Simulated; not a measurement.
**Dielectric response of Li2S (110) films**

How well do thin antifluorite Li2S (110) films screen a perpendicular field?

Program: an electronic-structure code. Level of theory: plane-wave DFT, PBE, built-in PAW, in the first sound run; inputs show where later runs differ. Results are calculated unless marked as measured.

### 1. The starting structure

The cell holds 12 atoms: 4 S and 8 Li. Cell: a = 4.045 Å, b = 5.720 Å, c = 24.067 Å, α = 90.0°, β = 90.0°, γ = 90.0°. It derives from Li2S (antifluorite Li2S). Vacuum lies along c.

### 2. Relaxing the slab, 12 atoms, units 4

The structure is relaxed first, because levels and dipoles at a surface follow the positions of the outer atoms.

input.yaml

```yaml
crystal:
  lattice:
    - [4.04465079, 0.0, 0.0]
    - [0.0, 5.72, 0.0]
    - [0.0, 0.0, 24.0669761826]
  atoms:
    - { symbol: S, position: [0.5, 0.5, 0.3739564095] }
    - { symbol: Li, position: [0.0, 0.75, 0.3739564095] }
    - { symbol: Li, position: [0.0, 0.25, 0.3739564095] }
    - { symbol: S, position: [0.0, 0.0, 0.4579854698] }
    - { symbol: Li, position: [0.5, 0.25, 0.4579854698] }
    - { symbol: Li, position: [0.5, 0.75, 0.4579854698] }
    - { symbol: S, position: [0.5, 0.5, 0.5420145302] }
    - { symbol: Li, position: [0.0, 0.75, 0.5420145302] }
    - { symbol: Li, position: [0.0, 0.25, 0.5420145302] }
    - { symbol: S, position: [0.0, 0.0, 0.6260435905] }
    - { symbol: Li, position: [0.5, 0.25, 0.6260435905] }
    - { symbol: Li, position: [0.5, 0.75, 0.6260435905] }
kpoints:
  mp_grid: { grid: [6, 6, 1] }
hamiltonian:
  xc: pbe
scf:
  occupations: { method: fixed }
  convergence: { dr2_threshold: 1.0e-09 }
efield:
  axis: 3
  dipole_correction: true
  ramp_position: 0.97
  ramp_width: 0.06
relax:
  f_tol: 0.003
  max_steps: 100
output:
  eigenvalues: true
  write_potential: true
  write_density: true
  volumetric_format: npy
```

Started as:

```
$ dft run input.yaml --threads 4 --pin off --max-ram 12288MiB --backend cpu --events-out ev --progress --plain --runs-dir out
```

Numbers of over 12 decimals in the logs are rounded to 6 here.

The program printed:

```text
Engine: dft, aarch64-unknown-linux-gnu
Pseudopotentials: kind: paw
Pseudopotential: S, paw, valence charge 6, recommended cutoff 420 eV (normal), S.paw
Pseudopotential: Li, paw, valence charge 3, recommended cutoff 420 eV (normal), Li.paw
Functional definition: PBE
  parameter kappa = 0.804
  parameter beta = 0.066725
  exchange = pbe_x(kappa = kappa, mu = beta*pi^2/3)
  correlation = pbe_c(beta = beta)
Crystal: 12 atoms, lattice volume = 556.799 Å³
Basis set: ecut = 420 eV, 10927 PW (Γ), exchange–correlation on 60×80×324 points (8 copies of the dense FFT grid, shifted against one another)
Bands: 36, of which v1, the nominal top of the filled ones, is band 24 counted from 1 (23 counted from 0)
Symmetry: 4 space group operations
k-points: 16 of 36
Non-local potential: S, projectors of the file, l = 0: 2, l = 1: 2, l = 2: 2
Non-local potential: Li, projectors of the file, l = 0: 3, l = 1: 2, l = 2: 1
PAW form: soft (Blöchl's): semilocal exchange-correlation on the pseudo side does not see the compensation charge
PAW one-centre angular grid: S, 110 points (default); XC on 64 Gauss nodes
PAW one-centre angular grid: Li, 110 points (default); XC on 64 Gauss nodes
Initial density: superposition of atomic densities (neutral atoms: chi_scale 0, normalization atom), corrected by the library's trained network
Initial wavefunctions: pseudopotential atomic-orbital guess
Functional: x = pbe(κ = 0.804, μ = 0.219515), c = pbe(β = 0.066725)
SCF iter   1: F=—  HF=-5260.262070 eV  |F-HF|=—  |Δ(HF+E_count)|=         —  Δρ=4.91e-4  dr2=3.07e-3  ethr=1.77e-3  p=0.000 e·Å  D=5.82e-14 V/Å  ΔV_dip=-0.00 eV  dr2_dipole=1.46e-11  V_vac-E_F(+/−)=5.07/5.07 eV  ⟨swp⟩=5.6  Hψ=2492  notcnv=0  defer=152
efield: sawtooth ramp at fractional position 0.9700 (set: `efield.ramp_position`, or a place that a band, a saddle search or an elastic batch's reference lends), width 0.0600; the density the first Hamiltonian is built on has a dipole p = 0.000 e·Å; the dipole correction subtracts the counter field D = 5.82e-14 V/Å, which shifts the + side's vacuum level by -0.00 eV against the − side's; the planar-averaged density in the ramp window peaks in size at 3.3e-6 e/Å³
preconditioner: auto → Resta (q_TF=auto, 1.813 Å⁻¹)  ε∞=1.9  [insulator: Δε(μ)=2.994 eV  Ē_g=9.226 eV  n_scr=48 (ndim 8)  ℏωp=8.9 eV  f_vac=0.600  ε∞_Penn≈1.9  vacuum switching on, ρ_ref=6.2e-3 e/Å³]
SCF iter   2: F=—  HF=-5260.262933 eV  |F-HF|=—  |Δ(HF+E_count)|=   8.63e-4  Δρ=2.35e-4  dr2=3.75e-4  ethr=6.39e-6  p=0.000 e·Å  D=6.99e-7 V/Å  ΔV_dip=-0.00 eV  dr2_dipole=4.32e-11  V_vac-E_F(+/−)=5.06/5.06 eV  ⟨swp⟩=3.3  Hψ=996  notcnv=0  defer=160
density mixer auto → msr1: gapped (density of states about μ 0.01 of a free-electron gas's, 48 screened modes)
SCF iter   3: F=—  HF=-5260.263457 eV  |F-HF|=—  |Δ(HF+E_count)|=   5.24e-4  Δρ=1.08e-4  dr2=8.84e-5  ethr=7.82e-7  p=-0.000 e·Å  D=-8.21e-7 V/Å  ΔV_dip=0.00 eV  dr2_dipole=1.80e-11  V_vac-E_F(+/−)=5.05/5.05 eV  ⟨swp⟩=2.1  Hψ=696  notcnv=0  defer=160
SCF iter   4: F=—  HF=-5260.263672 eV  |F-HF|=—  |Δ(HF+E_count)|=   2.15e-4  Δρ=2.05e-5  dr2=5.55e-6  ethr=1.84e-7  p=0.000 e·Å  D=1.53e-6 V/Å  ΔV_dip=-0.00 eV  dr2_dipole=6.45e-11  V_vac-E_F(+/−)=5.04/5.04 eV  ⟨swp⟩=2.1  Hψ=765  notcnv=0  defer=160
SCF iter   5: F=—  HF=-5260.263669 eV  |F-HF|=—  |Δ(HF+E_count)|=   2.58e-6  Δρ=7.47e-6  dr2=3.85e-7  ethr=1.16e-8  p=-0.000 e·Å  D=-4.55e-7 V/Å  ΔV_dip=0.00 eV  dr2_dipole=1.18e-11  V_vac-E_F(+/−)=5.04/5.04 eV  ⟨swp⟩=2.0  Hψ=683  notcnv=0  defer=160
SCF iter   6: F=—  HF=-5260.263753 eV  |F-HF|=—  |Δ(HF+E_count)|=   8.37e-5  Δρ=1.55e-6  dr2=1.84e-8  ethr=8.02e-10  p=0.000 e·Å  D=5.91e-7 V/Å  ΔV_dip=-0.00 eV  dr2_dipole=9.24e-12  V_vac-E_F(+/−)=5.04/5.04 eV  ⟨swp⟩=2.0  Hψ=778  notcnv=0  defer=153
SCF iter   7: F=—  HF=-5260.263753 eV  |F-HF|=—  |Δ(HF+E_count)|=   4.47e-8  Δρ=3.92e-7  dr2=1.29e-9  ethr=3.83e-11  p=-0.000 e·Å  D=-3.51e-7 V/Å  ΔV_dip=0.00 eV  dr2_dipole=4.62e-12  V_vac-E_F(+/−)=5.04/5.04 eV  ⟨swp⟩=2.0  Hψ=739  notcnv=0  defer=153
iter 8 did not close the SCF: its close was put off until two iterations running show no level that it waits for move by more than its bar (scf_convergence_deferred on its scf_iter line)
SCF iter   8: F=-5260.263753 eV  HF=-5260.263753 eV  |F-HF|=1.87e-10  |Δ(HF+E_count)|=   3.78e-9  Δρ=1.02e-7  dr2=7.33e-11  ethr=2.08e-12  p=0.000 e·Å  D=3.31e-7 V/Å  ΔV_dip=-0.00 eV  dr2_dipole=3.89e-12  V_vac-E_F(+/−)=5.04/5.04 eV  ⟨swp⟩=27.8  Hψ=5641  notcnv=0
iter 9 did not close the SCF: its close was put off until two iterations running show no level that it waits for move by more than its bar (scf_convergence_deferred on its scf_iter line)
SCF iter   9: F=-5260.263753 eV  HF=-5260.263753 eV  |F-HF|=1.82e-11  |Δ(HF+E_count)|=  2.27e-10  Δρ=3.33e-8  dr2=2.28e-11  ethr=1.00e-12  p=-0.000 e·Å  D=-4.15e-7 V/Å  ΔV_dip=0.00 eV  dr2_dipole=6.11e-12  V_vac-E_F(+/−)=5.04/5.04 eV  ⟨swp⟩=5.6  Hψ=2524  notcnv=0
SCF iter  10: F=-5260.263753 eV  HF=-5260.263753 eV  |F-HF|=2.73e-12  |Δ(HF+E_count)|=  6.37e-12  Δρ=1.16e-8  dr2=1.49e-12  ethr=1.00e-12  p=0.000 e·Å  D=8.97e-8 V/Å  ΔV_dip=-0.00 eV  dr2_dipole=2.94e-13  V_vac-E_F(+/−)=5.04/5.04 eV  ⟨swp⟩=4.4  Hψ=2046  notcnv=0
SCF 1 converged in 10 iterations: F = -5260.263753 eV  dr2 = 1.49e-12
  greatest PAW one-centre occupation: 1.000 electrons in one spin orbital (limit 2), on the Li atom at site 11 (counted from 0), in its partial waves of l = 0
relax step   1: F+E_penalty+E_count = -5260.26375296 eV  Δ(F+E_penalty+E_count) = +0.000e0 eV  max|allowed force component| = 6.921e-1 eV/Å  Δτ_max = 0.0000 Å  (10 SCF iters, accepted)
Initial density: handed on by an earlier stage of this run
Initial wavefunctions: those handed on with the density
iter 1 solved again at ethr=1.02e-4 eV; its pass at ethr=3.10e-3 eV (dr2=4.89e-2 eV) is discarded
SCF iter   1: F=—  HF=-5260.529960 eV  |F-HF|=—  |Δ(HF+E_count)|=         —  Δρ=2.36e-3  dr2=4.89e-2  ethr=1.02e-4  p=0.000 e·Å  D=8.97e-8 V/Å  ΔV_dip=-0.00 eV  dr2_dipole=9.80e-13  V_vac-E_F(+/−)=5.23/5.23 eV  ⟨swp⟩=2.1  Hψ=2251  notcnv=0  defer=158
efield: sawtooth ramp at fractional position 0.9700 (set: `efield.ramp_position`, or a place that a band, a saddle search or an elastic batch's reference lends), width 0.0600; the density the first Hamiltonian is built on has a dipole p = 0.000 e·Å; the dipole correction subtracts the counter field D = 8.97e-8 V/Å, which shifts the + side's vacuum level by -0.00 eV against the − side's; the planar-averaged density in the ramp window peaks in size at 3.9e-8 e/Å³
[...]
relax step   5: F+E_penalty+E_count = -5260.57349224 eV  Δ(F+E_penalty+E_count) = -1.366e-4 eV  max|allowed force component| = 1.155e-2 eV/Å  Δτ_max = 0.0051 Å  (8 SCF iters, accepted)
SCF iter   1: F=—  HF=-5260.573469 eV  |F-HF|=—  |Δ(HF+E_count)|=         —  Δρ=2.52e-5  dr2=2.62e-5  ethr=7.16e-7  p=-0.000 e·Å  D=-4.73e-9 V/Å  ΔV_dip=0.00 eV  dr2_dipole=2.31e-13  V_vac-E_F(+/−)=5.41/5.41 eV  ⟨swp⟩=2.0  Hψ=1056  notcnv=0  defer=160
efield: sawtooth ramp at fractional position 0.9700 (set: `efield.ramp_position`, or a place that a band, a saddle search or an elastic batch's reference lends), width 0.0600; the density the first Hamiltonian is built on has a dipole p = -0.000 e·Å; the dipole correction subtracts the counter field D = -4.73e-9 V/Å, which shifts the + side's vacuum level by +0.00 eV against the − side's; the planar-averaged density in the ramp window peaks in size at 7.3e-7 e/Å³
preconditioner: auto → Resta (q_TF=auto, 1.813 Å⁻¹)  ε∞=1.9  [insulator: Δε(μ)=3.613 eV  Ē_g=9.437 eV  n_scr=48 (ndim 8)  ℏωp=8.9 eV  f_vac=0.613  ε∞_Penn≈1.9  vacuum switching on, ρ_ref=6.5e-3 e/Å³]
SCF iter   2: F=—  HF=-5260.573462 eV  |F-HF|=—  |Δ(HF+E_count)|=   7.15e-6  Δρ=1.42e-5  dr2=2.11e-6  ethr=5.45e-8  p=0.000 e·Å  D=9.63e-8 V/Å  ΔV_dip=-0.00 eV  dr2_dipole=7.23e-15  V_vac-E_F(+/−)=5.40/5.40 eV  ⟨swp⟩=2.0  Hψ=809  notcnv=0  defer=109  κ⁻¹=1.0e0(r=1)
density mixer auto → broyden: gapped, where msr1 would fit the directions that read negative (density of states about μ 0.00 of a free-electron gas's, 48 screened modes)
SCF iter   3: F=—  HF=-5260.573543 eV  |F-HF|=—  |Δ(HF+E_count)|=   8.12e-5  Δρ=6.18e-6  dr2=5.07e-7  ethr=4.40e-9  p=0.000 e·Å  D=7.60e-8 V/Å  ΔV_dip=-0.00 eV  dr2_dipole=1.09e-14  V_vac-E_F(+/−)=5.40/5.40 eV  ⟨swp⟩=2.0  Hψ=646  notcnv=0  defer=109  κ⁻¹=3.1e-2(r=2)
SCF iter   4: F=—  HF=-5260.573543 eV  |F-HF|=—  |Δ(HF+E_count)|=   2.44e-8  Δρ=2.01e-6  dr2=3.25e-8  ethr=1.06e-9  p=0.000 e·Å  D=3.77e-8 V/Å  ΔV_dip=-0.00 eV  dr2_dipole=4.34e-14  V_vac-E_F(+/−)=5.40/5.40 eV  ⟨swp⟩=2.0  Hψ=691  notcnv=0  defer=109  κ⁻¹=1.5e-3(r=3)
SCF iter   5: F=—  HF=-5260.573543 eV  |F-HF|=—  |Δ(HF+E_count)|=   2.19e-8  Δρ=6.92e-7  dr2=2.55e-9  ethr=6.77e-11  p=0.000 e·Å  D=1.01e-7 V/Å  ΔV_dip=-0.00 eV  dr2_dipole=3.40e-14  V_vac-E_F(+/−)=5.40/5.40 eV  ⟨swp⟩=2.1  Hψ=658  notcnv=0  defer=109  κ⁻¹=1.7e-4(r=4)
iter 6 did not close the SCF: its close was put off until two iterations running show no level that it waits for move by more than its bar (scf_convergence_deferred on its scf_iter line)
SCF iter   6: F=-5260.573543 eV  HF=-5260.573543 eV  |F-HF|=1.33e-10  |Δ(HF+E_count)|=   3.56e-9  Δρ=1.37e-7  dr2=1.01e-10  ethr=2.08e-12  p=0.000 e·Å  D=4.32e-8 V/Å  ΔV_dip=-0.00 eV  dr2_dipole=1.46e-13  V_vac-E_F(+/−)=5.40/5.40 eV  ⟨swp⟩=13.8  Hψ=3654  notcnv=0  κ⁻¹=6.6e-6(r=5)
iter 7 did not close the SCF: its close was put off until two iterations running show no level that it waits for move by more than its bar (scf_convergence_deferred on its scf_iter line)
SCF iter   7: F=-5260.573543 eV  HF=-5260.573543 eV  |F-HF|=2.73e-11  |Δ(HF+E_count)|=  1.57e-10  Δρ=4.65e-8  dr2=1.04e-11  ethr=1.00e-12  p=-0.000 e·Å  D=-7.02e-8 V/Å  ΔV_dip=0.00 eV  dr2_dipole=5.76e-14  V_vac-E_F(+/−)=5.40/5.40 eV  ⟨swp⟩=5.9  Hψ=2536  notcnv=0  κ⁻¹=6.1e-7(r=6)
SCF iter   8: F=-5260.573543 eV  HF=-5260.573543 eV  |F-HF|=7.28e-12  |Δ(HF+E_count)|=  2.36e-11  Δρ=9.90e-9  dr2=6.67e-13  ethr=1.00e-12  p=0.000 e·Å  D=3.32e-9 V/Å  ΔV_dip=-0.00 eV  dr2_dipole=4.46e-14  V_vac-E_F(+/−)=5.40/5.40 eV  ⟨swp⟩=4.2  Hψ=2152  notcnv=0
SCF 6 converged in 8 iterations: F = -5260.573543 eV  dr2 = 6.67e-13
relax step   6: F+E_penalty+E_count = -5260.57354317 eV  Δ(F+E_penalty+E_count) = -5.093e-5 eV  max|allowed force component| = 2.885e-4 eV/Å  Δτ_max = 0.0016 Å  (8 SCF iters, accepted)
WARN: The output density's exchange-correlation potential varies sharply where the density is thin. Do not read a vacuum level from v_tot or v_xc, or from such a field of the output density. On a cell that repeats whose density bears no net charge and no dipole along the vacuum's axis use v_es (v_loc + v_h of the components); under efield.dipole_correction with no amplitude use v_es + v_field, which holds any externa [...]
SCF converged after 8 iterations
Stability not checked: this state was not tested for a lower state beside it, because the mixer in use, unlike msr1, does not test its closes by its own steps (another_mixer; see scf.mixing.algorithm and scf.lower_state_search)
Free energy (F): -5260.573543 eV
Harris-Foulkes:  -5260.573543 eV  (|F-HF|=7.28e-12)
Internal energy: -5260.573543 eV  (E = F + TS)
E sigma→0 (E₀):  -5260.573543 eV
Fermi energy:    -2.809723 eV
Dipole field:    D = -0.000000 V/Å  (p = -0.000001 e·Å, saw-weighted, corrected)
Work function:   Φ+ = 5.4008 eV   Φ− = 5.4008 eV
Levels:          The Fermi level and band energies are counted from a zero that moves with the ramp; work functions are not
--- Per-component energies (eV) ---
  E_band       = -951.369346
  E_kinetic    = 608.692684
  E_local      = -18174.004605  (includes V_loc(G=0)·N_el)
  E_nonlocal   = -152.327678
  E_hartree    = 8677.590163
  E_xc         = -479.456218
  E_vxc        = -467.016515  (∫ρ·V_xc dr)
  E_paw        = -2569.896238  (= ΣΔE_a)
  E_vpaw       = -121.893697  (= ΣTr[D̂ρ^β])
  E_aug_tail   = 0.000141  (compensation charges beyond the density's cutoff)
  E_efield     = 0.000000  (sawtooth field / dipole correction)
  E_vefield    = 0.000000  (∫n·V_field dr)
  E_ewald      = 6828.828208
  E_smearing   = -0.000000  (= −TS)
  E_closure    = -0.000000  (closes the sum)
  Σ components = -5260.573543   (vs F -5260.573543, Δ=0.00e0)
--- Forces (eV/Å), atoms counted from 1 ---
  atom   1  S      0.00000000     0.00000000    -0.00012245
  atom   2  Li     0.00000000     0.00000135    -0.00000041
  atom   3  Li     0.00000000    -0.00000135    -0.00000041
  atom   4  S      0.00000000     0.00000000    -0.00028661
  atom   5  Li     0.00000000    -0.00028847    -0.00006831
  atom   6  Li     0.00000000     0.00028847    -0.00006831
  atom   7  S      0.00000000     0.00000000     0.00028647
  atom   8  Li     0.00000000    -0.00028837     0.00006844
  atom   9  Li     0.00000000     0.00028837     0.00006844
  atom  10  S      0.00000000     0.00000000     0.00012242
  atom  11  Li     0.00000000     0.00000125     0.00000057
  atom  12  Li     0.00000000    -0.00000125     0.00000057
  max |Σ_I F_I| component: 4.17e-7 eV/Å
--- Band table (eV; the first three rows and the last of 16) ---
  k-point 0: bands = [... 20 lower, -3.1780, -2.9971, -2.8262, -2.8097, 0.8004, 0.9858, 1.4624, 2.3728, ... 8 higher]
  k-point 1: bands = [... 20 lower, -3.0336, -2.9747, -2.9218, -2.9115, 1.0059, 1.0703, 1.5956, 2.4106, ... 8 higher]
  k-point 2: bands = [... 20 lower, -3.1682, -3.1360, -3.0306, -2.9152, 1.3159, 1.3598, 1.9802, 2.4898, ... 8 higher]
  k-point 15: bands = [... 20 lower, -3.2997, -3.2997, -2.9820, -2.9820, 2.5231, 2.5231, 2.6876, 2.6876, ... 8 higher]
--- Relaxed structure (6 steps of the walk, 6 accepted, 0 SCFs on fresh bases) ---
  F+E_penalty+E_count = -5260.57354317 eV   max|allowed force component| = 2.885e-4 eV/Å
  atoms:
    - { symbol: S, position: [0.5, 0.5, 0.377070] }
    - { symbol: Li, position: [0, 0.722957, 0.379663] }
    - { symbol: Li, position: [0, 0.277043, 0.379663] }
    - { symbol: S, position: [0, -3.538188907878103e-19, 0.455744] }
    - { symbol: Li, position: [0.5, 0.251392, 0.458380] }
    - { symbol: Li, position: [0.5, 0.748608, 0.458380] }
    - { symbol: S, position: [0.5, 0.5, 0.544256] }
    - { symbol: Li, position: [0, 0.751392, 0.541620] }
    - { symbol: Li, position: [0, 0.248608, 0.541620] }
    - { symbol: S, position: [0, -3.538188907878103e-19, 0.622930] }
    - { symbol: Li, position: [0.5, 0.222957, 0.620337] }
    - { symbol: Li, position: [0.5, 0.777043, 0.620337] }
```

Run time: 61 s. Hardware: 4 threads of Arm Neoverse V1, shared host; peak memory 0.97 GiB.

The steps of the relaxation:

| step | energy less that of the first step (eV) | largest force component (eV/Å) |
| --- | --- | --- |
| 1 | 0.0000 | 0.6921 |
| 2 | -0.2874 | 0.1570 |
| 3 | -0.3065 | 0.0774 |
| 4 | -0.3096 | 0.0242 |
| 5 | -0.3097 | 0.0116 |
| 6 | -0.3098 | 0.0003 |

The run keeps the 4 symmetry operations that it works with, so distortions that break them were not tested.

The atoms that moved most (Å):

| atom | dx | dy | dz | length |
| --- | --- | --- | --- | --- |
| Li12 | 0.000 | 0.155 | -0.137 | 0.207 |
| Li11 | 0.000 | -0.155 | -0.137 | 0.207 |
| Li3 | 0.000 | 0.155 | 0.137 | 0.207 |
| Li2 | 0.000 | -0.155 | 0.137 | 0.207 |
| S1 | 0.000 | 0.000 | 0.075 | 0.075 |
| S10 | 0.000 | 0.000 | -0.075 | 0.075 |
| S7 | 0.000 | 0.000 | 0.054 | 0.054 |
| S4 | 0.000 | 0.000 | -0.054 | 0.054 |

Final coordinates:

```cif
data_structure
_symmetry_space_group_name_H-M 'P 1'
_symmetry_Int_Tables_number 1
_cell_length_a 4.0447
_cell_length_b 5.7200
_cell_length_c 24.0670
_cell_angle_alpha 90.000
_cell_angle_beta 90.000
_cell_angle_gamma 90.000
_cell_volume 556.80
loop_
_atom_site_label
_atom_site_type_symbol
_atom_site_fract_x
_atom_site_fract_y
_atom_site_fract_z
_atom_site_occupancy
S1 S 0.50000 0.50000 0.37707 1
Li2 Li 0.00000 0.72296 0.37966 1
Li3 Li 0.00000 0.27704 0.37966 1
S4 S 0.00000 0.00000 0.45574 1
Li5 Li 0.50000 0.25139 0.45838 1
Li6 Li 0.50000 0.74861 0.45838 1
S7 S 0.50000 0.50000 0.54426 1
Li8 Li 0.00000 0.75139 0.54162 1
Li9 Li 0.00000 0.24861 0.54162 1
S10 S 0.00000 0.00000 0.62293 1
Li11 Li 0.50000 0.22296 0.62034 1
Li12 Li 0.50000 0.77704 0.62034 1
```

This step gave:

| Quantity | Value |
| --- | --- |
| gap on the k-mesh | 3.610 eV |
| dipole along the normal | -5.13e-7 e·Å |
| ionisation energy, upper face | 5.401 eV |
| electron affinity, upper face | 1.791 eV |

Running mean over 2.022 Å of the planar mean; the ramp of the sawtooth is left out. Electron's electrostatic potential energy less the highest filled level against z:

| z (Å) | electron's electrostatic potential energy less the highest filled level (eV) |
| --- | --- |
| 3 | 5.40 |
| 4 | 5.40 |
| 5 | 5.40 |
| 6 | 5.38 |
| 7 | 5.15 |
| 8 | 2.60 |
| 9 | -0.479 |
| 10 | -1.05 |
| 11 | -0.630 |
| 12 | -0.466 |
| 13 | -0.616 |
| 14 | -1.05 |
| 15 | -0.537 |
| 16 | 2.30 |
| 17 | 5.10 |
| 18 | 5.38 |
| 19 | 5.40 |
| 20 | 5.40 |
| 21 | 5.40 |

The relaxation took 6 steps and lowered the energy by 0.31 eV; the largest force on the free atoms ends at 2.9e-4 eV/Å.

The gap is 3.61 eV, with the valence edge 5.40 eV and the conduction edge 1.79 eV under the upper vacuum level.

[end of part 1 of 5]

[Logs are printed without paths, hosts, clocks, repeated set-up lines and the standing remarks that a program may print on its own settings, such as how far it seeks lower states.]

[Hosts, paths, dates, database ids (printed as entryN), source tags and the programs' standing remarks are cut or masked in the printed files.]

[Maps of the electrostatic potential energy from the program leave out the sawtooth potential of an applied field or a dipole correction, so their vacuum need not be flat; planar profiles and work functions include it.]
